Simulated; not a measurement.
# Quasiparticle gap of SiS2 (1T monolayer), part 2 of 2

How far does one-shot GW move the PBE gap of SiS2 (1T monolayer)?

PBE, then G0W0 on it, plane waves, PAW. Known limits of the many-body steps: finite bands, screening cutoff and k mesh; no spin-orbit coupling in G0W0; screening cutoff under 40 eV in some runs; crude mesh.

So far. Step 2 (Bands along the symmetry lines): Over mesh and path the gap is 1.394 eV, from k = (0.150, 0.000, 0.000) to k = (0.500, 0.000, 0.000). The least direct gap found is 1.984 eV, at k = (0.500, 0.000, 0.000). On the 6×6×1 mesh alone the same run gives 1.406 eV, so that mesh misses an edge of PBE: 1.406 − 1.394 = +0.012 eV. The program's warnings for this run: xc potential rough in thin density.

In doubt: masses and optical values from hybrid runs of this build are listed as unsure (in some of the runs), which bears on the screening that GW takes from such a start.

### Step 4. Spin-orbit coupling

This run has two-component orbitals with spin-orbit coupling.

This step: DFT, PBE with spin-orbit coupling, plane waves, PAW; PAW set soft_1.

The input, input.yaml:

```yaml
crystal:
  lattice:
    - [3.3007335423, 0.0, 0.0]
    - [-1.6503667711, 2.8585190987, 0.0]
    - [0.0, 0.0, 28.5]
  atoms:
    - { symbol: Si, position: [0.0, 0.0, 0.5] }
    - { symbol: S, position: [0.3333333333, 0.6666666667, 0.5464422457] }
    - { symbol: S, position: [0.6666666667, 0.3333333333, 0.4535577543] }
  periodic: [true, true, false]
kpoints:
  mp_grid: { grid: [9, 9, 1] }
  band_path:
    path:
      - [0, 0, 0]
      - [0.5, 0, 0]
      - [0.3333333333333, 0.3333333333333, 0]
      - [0, 0, 0]
    npoints: 10
hamiltonian:
  xc: pbe
  pseudopotentials: { kind: paw_fr, paw: { folder: soft_1 } }
scf:
  occupations: { method: fixed }
  n_extra_bands: 10
magnetization:
  noncollinear: true
  spin_orbit: true
output:
  eigenvalues: true
```

Started as:

```console
$ dft run input.yaml --threads 4 --pin off --max-ram 17510MiB --backend cpu --events-out ev --progress --plain --runs-dir out
```

Numbers of over 12 decimals in the logs are rounded to 6 here.

Output:

```text
[...]
non-collinear run that drives no moment, with spin-orbit: no starting moment large enough to seed its density (crystal.atoms[].spin), no starting occupations that ask for one, no magnetisation constraint and no magnetic field, so the semilocal B_xc is pinned to zero
Crystal: 3 atoms, lattice volume = 268.903 Å³
Basis set: ecut = 420 eV, 5363 PW (Γ)
Bands: 26, of which v1, the nominal top of the filled ones, is band 16 counted from 1 (15 counted from 0)
Symmetry: 12 space group operations + 12 with time reversal
[...]
k-points: 12 of 81
Projection manifold: j_resolved (fully-relativistic pseudo-atomic orbitals)
[...]
SCF iter   1: F=—  HF=-2441.885438 eV  |F-HF|=—  |Δ(HF+E_count)|=         —  Δρ=1.95e-2  dr2=1.01e0  dr2_m=0.00e0 (ungated)  ethr=3.10e-3  |M|=0.00e0 ∫|m|=0.00e0 μB  |m|>n=0.0e0 m-floor=0.0e0 τ_xc=0.0e0  β_m=0.30  ⟨swp⟩=10.2  Hψ=1185  notcnv=0  defer=76
[...]
SCF iter   8: F=-2441.610488 eV  HF=-2441.610488 eV  |F-HF|=1.62e-9  |Δ(HF+E_count)|=   2.95e-8  Δρ=1.09e-6  dr2=4.47e-9  dr2_m=0.00e0 (ungated)  ethr=6.25e-10  |M|=0.00e0 ∫|m|=0.00e0 μB  |m|>n=0.0e0 m-floor=0.0e0 τ_xc=0.0e0  ⟨swp⟩=26.9  Hψ=1829  notcnv=0
SCF 1 converged in 8 iterations: F = -2441.610488 eV  dr2 = 4.47e-9
[...]
SCF converged after 8 iterations
Magnetization: |M| = 0.0000 μB,  M = (+0.0000, +0.0000, +0.0000) μB
Absolute magnetization: 0.0000 μB (∫|m|)
  site 0: m = (+0.0000, +0.0000, +0.0000) μB, |m| = 0.0000 μB  (R = 0.96 Å)
  site 1: m = (+0.0000, +0.0000, +0.0000) μB, |m| = 0.0000 μB  (R = 0.96 Å)
  site 2: m = (+0.0000, +0.0000, +0.0000) μB, |m| = 0.0000 μB  (R = 0.96 Å)
Free energy (F): -2441.610488 eV
[...]
Internal energy: -2441.610488 eV  (E = F + TS)
E sigma→0 (E₀):  -2441.610488 eV
Fermi energy:    -6.487327 eV
[...]
--- Band table (eV; the first three rows and the last of 12) ---
  k-point 0: bands = [... 12 lower, -6.8821, -6.8821, -6.8244, -6.8244, -2.6437, -2.6437, -1.9424 (-1.9424°), -1.9424 (-1.9424°), ... 6 higher]
  k-point 1: bands = [... 12 lower, -7.3151, -7.3151, -6.4873, -6.4873, -2.4006, -2.4006, -1.4203 (-1.4203°), -1.4203 (-1.4203°), ... 6 higher]
  k-point 2: bands = [... 12 lower, -7.3549, -7.3549, -6.5756, -6.5756, -3.3591, -3.3591, -0.8755 (-0.8755°), -0.8755 (-0.8755°), ... 6 higher]
  k-point 11: bands = [... 12 lower, -7.5058, -7.5058, -7.4900, -7.4900, -3.3159, -3.3159, 0.0728, 0.0728, ... 6 higher]
  ° read free of the cell's end (the report's vacuum.weakly_bound_levels)
```

Wall time 15 s (4 threads of Arm Neoverse V1, shared host); peak memory 0.86 GiB; 59 s of CPU time.

Numbers from this step:

| Quantity | Value |
| --- | --- |
| filled bands | 16 |
| gap | 1.395 eV |
| valence top at | k = (0.150, 0.000, 0.000) |
| conduction bottom at | M |
| least direct gap | 1.984 eV |
| cell height | 28.5 Å |
| thickness between outer atoms | 2.647 Å |
| ionisation potential (top face) | 6.475 eV |
| electron affinity (top face) | 5.079 eV |

Over mesh and path the gap is 1.395 eV, from k = (0.150, 0.000, 0.000) to k = (0.500, 0.000, 0.000). The least direct gap found is 1.984 eV, at k = (0.500, 0.000, 0.000). On the 9×9×1 mesh alone the same run gives 1.494 eV, so that mesh misses an edge of PBE+SOC: 1.494 − 1.395 = +0.099 eV. PBE+SOC against PBE: 1.395 − 1.394 = +0.001 eV. The runs also differ in mesh (6×6×1 and 9×9×1), so how much of this comes from spin-orbit coupling alone is not known.

### Step 5. The runs together

Each gap is the least one over the points named; times are wall times on shared hosts, not benchmarks. A G0W0 time includes the run's own self-consistent start. Rows marked * are further runs, not shown as steps, whose inputs differ from the G0W0 step on the same start in the columns given; solver thresholds can differ too. Symmetry makes (0.500, 0.000, 0.000) and (0.000, -0.500, 0.000) one point.

```csv
level,mesh,"files, cutoff","bands summed, screening",points,gap (eV),valence top,conduction bottom,least direct gap (eV),time
PBE,6×6×1,"soft_1 PAW, 420 eV",-,mesh and path,1.394,"(0.150, 0.000, 0.000)","(0.500, 0.000, 0.000)",1.984,1.6 s
PBE+SOC,9×9×1,"soft_1 PAW, 420 eV",-,mesh and path,1.395,"(0.150, 0.000, 0.000)","(0.500, 0.000, 0.000)",1.984,15 s
G0W0@PBE*,6×6×1,"soft_1 PAW, 420 eV","93, 27 eV",6 of 7 irreducible mesh points,2.697,"(0.000, 0.167, 0.000)","(0.000, -0.500, 0.000)",3.358,9.1 s
G0W0@PBE*,6×6×1,"soft_1 PAW, 420 eV","250, 54 eV",6 of 7 irreducible mesh points,2.766,"(0.000, 0.167, 0.000)","(0.000, -0.500, 0.000)",3.405,34 s
G0W0@PBE,6×6×1,"soft_1 PAW, 420 eV","529, 90 eV",6 of 7 irreducible mesh points,2.886,"(0.000, 0.167, 0.000)","(0.000, -0.500, 0.000)",3.501,2.4 min
G0W0@PBE*,6×6×1,"soft_1 PAW, 420 eV","965, 135 eV",6 of 7 irreducible mesh points,2.970,"(0.000, 0.167, 0.000)","(0.000, -0.500, 0.000)",3.572,10 min
G0W0@PBE*,9×9×1,"soft_1 PAW, 420 eV","250, 54 eV",9 of 12 irreducible mesh points,2.893,"(0.000, 0.111, 0.000)","(0.000, 0.444, 0.000)",3.507,82 s
G0W0@PBE*,3×3×1,"soft_1 PAW, 420 eV","250, 54 eV",2 of 3 irreducible mesh points,3.514,"(0.000, 0.333, 0.000)","(0.000, 0.333, 0.000)",3.514,8.2 s
```

### Step 6. Summary of results

| Property | Result |
| --- | --- |
| PBE gap over mesh and path | 1.394 eV, from k = (0.150, 0.000, 0.000) to k = (0.500, 0.000, 0.000) |
| G0W0@PBE gap over 6 of 7 irreducible mesh points | 2.886 eV, from k = (0.000, 0.167, 0.000) to k = (0.000, -0.500, 0.000) |
| PBE+SOC gap over mesh and path | 1.395 eV |
| GW settings | 6×6×1 mesh, 521 empty bands, screening to 90 eV, PAW set soft_1 files |
| known limits | finite bands, screening cutoff and k mesh; no spin-orbit coupling in G0W0; screening cutoff under 40 eV in some runs; crude mesh |

In words: Over 6 of 7 irreducible mesh points the G0W0 gap is 2.886 eV, from k = (0.000, 0.167, 0.000) to k = (0.000, -0.500, 0.000). The PBE gap of this run on the mesh is 1.406 eV. The two states that bound the G0W0 gap lie that far apart at the start, so the correction of the gap is 2.886 − 1.406 = +1.480 eV. The valence state moves by −7.212 − (−6.481) = −0.731 eV and the conduction state by −4.326 − (−5.075) = +0.749 eV, on the run's own scale; with 93 bands the edge states move by −0.122 and +1.170 eV, so the split between the edges depends on the bands and cutoff. Over mesh and path, PBE puts the valence top at k = (0.150, 0.000, 0.000), where no G0W0 correction was computed. The G0W0 gap over the whole zone is therefore not known from this run; at its settings it can only be equal to or under the 2.886 eV found, and no correction is carried over from another point. For the start itself the gap is 1.394 eV over mesh and path and 1.406 eV on the mesh of the G0W0 run. From 93 bands and 27 eV to 965 bands and 135 eV the gap moves by 2.970 − 2.697 = +0.273 eV (rung by rung 2.697, 2.766, 2.886, 2.970 eV); bands and screening cutoff rise together, so their parts are not told apart. A line in one over the bands through the two highest rungs gives 2.970 + (2.970 − 2.886) × 529 / (965 − 529) = 3.072 eV, and through the pair below 2.886 + (2.886 − 2.766) × 250 / (529 − 250) = 2.994 eV. The two differ by 0.078 eV, not under the 0.030 eV asked, so the law does not hold well over these rungs and the limit is not known. With the 9×9×1 mesh in place of the 6×6×1 mesh and all else as in the G0W0@PBE row with 250 bands, the gap differs by 2.893 − 2.766 = +0.127 eV, and that of the start by 1.494 − 1.406 = +0.088 eV; an edge lies at another k point, so this need not be the shift of one pair of states. With the 3×3×1 mesh in place of the 6×6×1 mesh and all else as in the G0W0@PBE row with 250 bands, the gap differs by 3.514 − 2.766 = +0.748 eV, and that of the start by 2.455 − 1.406 = +1.049 eV; an edge lies at another k point, so this need not be the shift of one pair of states. G0W0 on other starts in this series, not shown as steps and not all at these settings: 3.236 eV on HSE06 (6×6×1, soft_1 PAW, 250 bands, 54 eV). PBE+SOC against PBE: 1.395 − 1.394 = +0.001 eV. The runs also differ in mesh (6×6×1 and 9×9×1), so how much of this comes from spin-orbit coupling alone is not known. What spin-orbit coupling does to the G0W0 levels was not computed, so no sum with the G0W0 gap is formed. The G0W0 runs are scalar-relativistic. G0W0 is shown with one set of atomic data (soft_1 PAW), so the error from the files is not known here. A screening cutoff under 40 eV is crude: G0W0@PBE with 93 bands at 27 eV. The 3×3×1 mesh is crude for this cell: the images of its supercell lie only 10 Å apart.

[Paths, hosts, dates, memory and timing lines, banners, echoed tables and standing remarks are left out of the program output.]

[Logs are printed without paths, hosts, clocks, repeated set-up lines and the standing remarks that a program may print on its own settings, such as how far it seeks lower states.]

[Runs of the session that timed out or met a known fault of the program may be left out.]

[Cells called generated may have been cut or substituted from an entry of the Crystallography Open Database or the Materials Project.]

[Hosts, paths, dates, database ids (printed as entryN), source tags and the programs' standing remarks are cut or masked in the printed files.]
